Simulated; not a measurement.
# What ScAs (model cell, started as CsCl type) distorts into, part 3 of 3

Wanted: the energy along a soft mode of ScAs (model cell, started as CsCl type) and the structure at the end.

DFT PBE, scalar-relativistic, plane waves, PAW; PAW set soft_1.

So far. Step 5 (Energy along the mode, all amplitudes (two of the runs …): The lowest of the steps tried is at 0.32 Å, 26.7 meV/atom below the parent; the bottom of the well need not coincide with a step. Step 7 (The new phase in its own primitive cell): The forces vanish by symmetry and the pressure is 0.002 GPa, within the tolerances set. The cell now holds 20.51 Å³/atom. The relaxed cell has a = 3.982, c = 5.976 Å (conventional setting).

The structure was built from a prototype and need not be the compound's stable phase.

## Step 8: Modes of the new phase, k-mesh 12×12×8

A relaxed structure may still be a saddle point, so its zone-centre modes are computed. No field response is asked, since the mesh shows no gap.

The input, input.yaml:

```yaml
crystal:
  lattice:
    - [3.9819391114, 0.0, 0.0]
    - [-1.9909695557, 3.4484604268, 0.0]
    - [0.0, 0.0, 5.9755017347]
  atoms:
    - { symbol: Sc, position: [0.3333333333, 0.6666666667, 0.75] }
    - { symbol: Sc, position: [0.6666666667, 0.3333333333, 0.25] }
    - { symbol: As, position: [0.0, 0.0, 0.0] }
    - { symbol: As, position: [0.0, 0.0, 0.5] }
kpoints:
  mp_grid: { grid: [12, 12, 8] }
hamiltonian:
  xc: pbe
  pseudopotentials: { kind: paw, paw: { folder: soft_1 } }
scf:
  occupations: { method: methfessel_paxton, width: 0.2 }
output:
  eigenvalues: true
phonons:
  method: dfpt
```

Started as:

```bash
$ dft run input.yaml --threads 4 --pin off --max-ram 10240MiB --backend cpu --events-out ev --progress --plain --runs-dir out
```

Numbers of over 12 decimals in the logs are rounded to 6 here.

What it wrote:

```text
[...]
Crystal: 4 atoms, lattice volume = 82.053 Å³
Basis set: ecut = 420 eV, 1591 PW (Γ), exchange–correlation on 54×54×80 points (8 copies of the dense FFT grid, shifted against one another)
Bands: 32, of which v1, the nominal top of the filled ones, is band 26 counted from 1 (25 counted from 0)
Symmetry: 24 space group operations
k-points: 320 of 1152 (irreducible under 2 space group operations, time reversal used)
[...]
SCF iter   1: F=—  HF=-13989.260645 eV  |F-HF|=—  |Δ(HF+E_count)|=         —  Δρ=4.24e-2  dr2=1.94e0  ethr=3.10e-3  ⟨swp⟩=5.0  Hψ=33300  notcnv=0
[...]
SCF iter  12: F=-13988.765878 eV  HF=-13988.765878 eV  |F-HF|=0.00e0  |Δ(HF+E_count)|=  1.82e-12  S|Δr|=    0.00e0  Δρ=1.75e-8  dr2=1.78e-13  ethr=1.00e-12  ⟨swp⟩=7.1  Hψ=44664  notcnv=0
SCF 1 converged in 12 iterations: F = -13988.765878 eV  dr2 = 1.78e-13
[...]
DFPT response loops at Γ: preconditioner auto → Kerker (q_TF=auto, 2.529 Å⁻¹) (partly filled bands, converged f_vac=0.000); β = 1.00, the filter's whole step (`scf.mixing.beta` (0.50) is not read by the response loops under this deck's `scf.mixing.preconditioner`; to damp them name `kerker` or `kerker_dos`, under which they read `scf.mixing.beta`, and type it under 1.00, their step now; both keys bind the ground state too); Broyden in place of MSR1
SCF converged after 12 iterations
[...]
Free energy (F): -13988.765878 eV
[...]
Internal energy: -13988.770803 eV  (E = F + TS)
E sigma→0 (E₀):  -13988.767109 eV
Entropy (-TS):   0.004925 eV (1.231 meV/atom)
Fermi energy:    11.409291 eV
[...]
--- Band table (eV; the first three rows and the last of 320) ---
  k-point 0: bands = [... 22 lower, 8.5995, 10.3229, 10.3229, 11.7217, 11.8489, 11.8489, 11.9637, 11.9637, ... 2 higher]
  k-point 1: bands = [... 22 lower, 8.6323, 10.1501, 10.1501, 11.5616, 12.0290, 12.0290, 12.0570, 12.0570, ... 2 higher]
  k-point 2: bands = [... 22 lower, 8.7319, 9.8020, 9.8020, 10.8581, 12.2165, 12.2165, 12.4798, 12.4798, ... 2 higher]
  k-point 319: bands = [... 22 lower, 8.2253, 8.2253, 8.9723, 8.9723, 12.0474, 12.0474, 13.2549, 13.2549, ... 2 higher]
--- Phonons (Γ-DFPT): 4 representative perturbations + reference, on 320 of 1152 k-points (Σ response iterations 13) ---
  k mesh reduced under 2 symmetry operations, with k and −k counted as one. Each operation leaves every solved perturbation unchanged. A smaller set is not used because it would not reduce the number of displacements times k-points to solve
  ASR residual: 9.206e-6 → 0.000e0 eV/Å²; symmetrization residual: 7.303e-6 eV/Å²
  ASR residual per site (eV/Å²): 9.21e-6 9.21e-6 5.85e-6 5.85e-6
  Γ frequencies (cm⁻¹): 0.00 0.00 0.00 163.15 163.15 196.94 196.94 200.64 202.67 241.79 283.51 283.51
  non-analytic LO–TO correction: not included (Born effective charges unavailable; polar crystals: no LO–TO splitting at Γ)
```

Wall time 97 s (4 threads of Arm Neoverse V2, shared host); peak memory 3 GiB; 6.1 min of CPU time.

Numbers from this step:

- sum-rule residual before enforcement: 9.21e-6 eV/Å²
- point group: 6/mmm
- highest optical mode at the zone centre (no LO-TO term): 283.5 cm⁻¹
- lowest optical zone-centre mode: 163.2 cm⁻¹

Patterns of degenerate modes are one choice out of their space. The modes at Γ (shares of kinetic energy by element, %):

| mode | frequency (cm⁻¹) | symmetry | Sc % | As % |
| --- | --- | --- | --- | --- |
| 1 | 0.0 | acoustic | 38 | 62 |
| 2 | 0.0 | acoustic | 38 | 62 |
| 3 | 0.0 | acoustic | 38 | 62 |
| 4 | 163.2 | E2u | 0 | 100 |
| 5 | 163.2 | E2u | 0 | 100 |
| 6 | 196.9 | E2g | 100 | 0 |
| 7 | 196.9 | E2g | 100 | 0 |
| 8 | 200.6 | B2u | 0 | 100 |
| 9 | 202.7 | A2u | 62 | 38 |
| 10 | 241.8 | B1g | 100 | 0 |
| 11 | 283.5 | E1u | 62 | 38 |
| 12 | 283.5 | E1u | 62 | 38 |

Displacements in mode 4 (163.2 cm⁻¹), the largest set to 1:
```
Sc1  0.00  0.00  0.00
Sc2  0.00  0.00  0.00
As3  0.14  1.00  0.00
As4 -0.14 -1.00  0.00
```

Displacements in mode 12 (283.5 cm⁻¹), the largest set to 1:
```
Sc1  0.00  1.00  0.00
Sc2  0.00  1.00  0.00
As3  0.00 -0.60  0.00
As4  0.00 -0.60  0.00
```

Before it was imposed, the acoustic sum rule was missed by 9.2e-6 eV/Å². Small misses are needed for a sound result but don't prove that mesh and cutoff are converged. The lowest optical mode is real, 163 cm⁻¹.

## Step 9: Outcome

```
unstable mode of the parent                                                      : q = (0, 0, -0.5), 139i cm⁻¹
depth at the lowest point sampled                                                : 26.7 meV/atom
largest atomic shift at that point                                               : 0.32 Å
space group reached (within 0.01 Å)                                              : P6_3/mmc
energy gained over the parent (first relaxation, on the mesh of the frozen mode) : 320 meV/atom
volume per atom, phase reached                                                   : 20.5 Å³
lowest optical zone-centre mode, phase reached                                   : 163 cm⁻¹
highest optical mode at the zone centre (no LO-TO term), phase reached           : 284 cm⁻¹
```

What this shows: Along this mode the structure falls into P6_3/mmc, 320 meV/atom below the parent. At the parent's cell the well is 26.73 meV/atom deep on the steps tried, with its lowest point at a shift of 0.32 Å. Relaxing atoms and cell changes the gain by +292.91 meV/atom against the lowest step (energies at zero smearing). Most of the total comes from this relaxation. The new phase has no imaginary mode at the zone centre of its cell; other wavevectors were not checked. Of the 4 patterns followed to their end from this parent, this one reaches the lowest energy. Each path keeps the symmetry of its pattern, so a lower phase may lie along a pattern not tried. With no gap, or one that is small against the smearing, the frequencies hang on the k mesh and the smearing, most of all near Kohn anomalies. The starting cell was built on a prototype and not taken from a measurement, so the phase need not exist.

[Logs are printed without paths, hosts, clocks, repeated set-up lines and the standing remarks that a program may print on its own settings, such as how far it seeks lower states.]

[Hosts, paths, dates, database ids (printed as entryN), source tags and the programs' standing remarks are cut or masked in the printed files.]
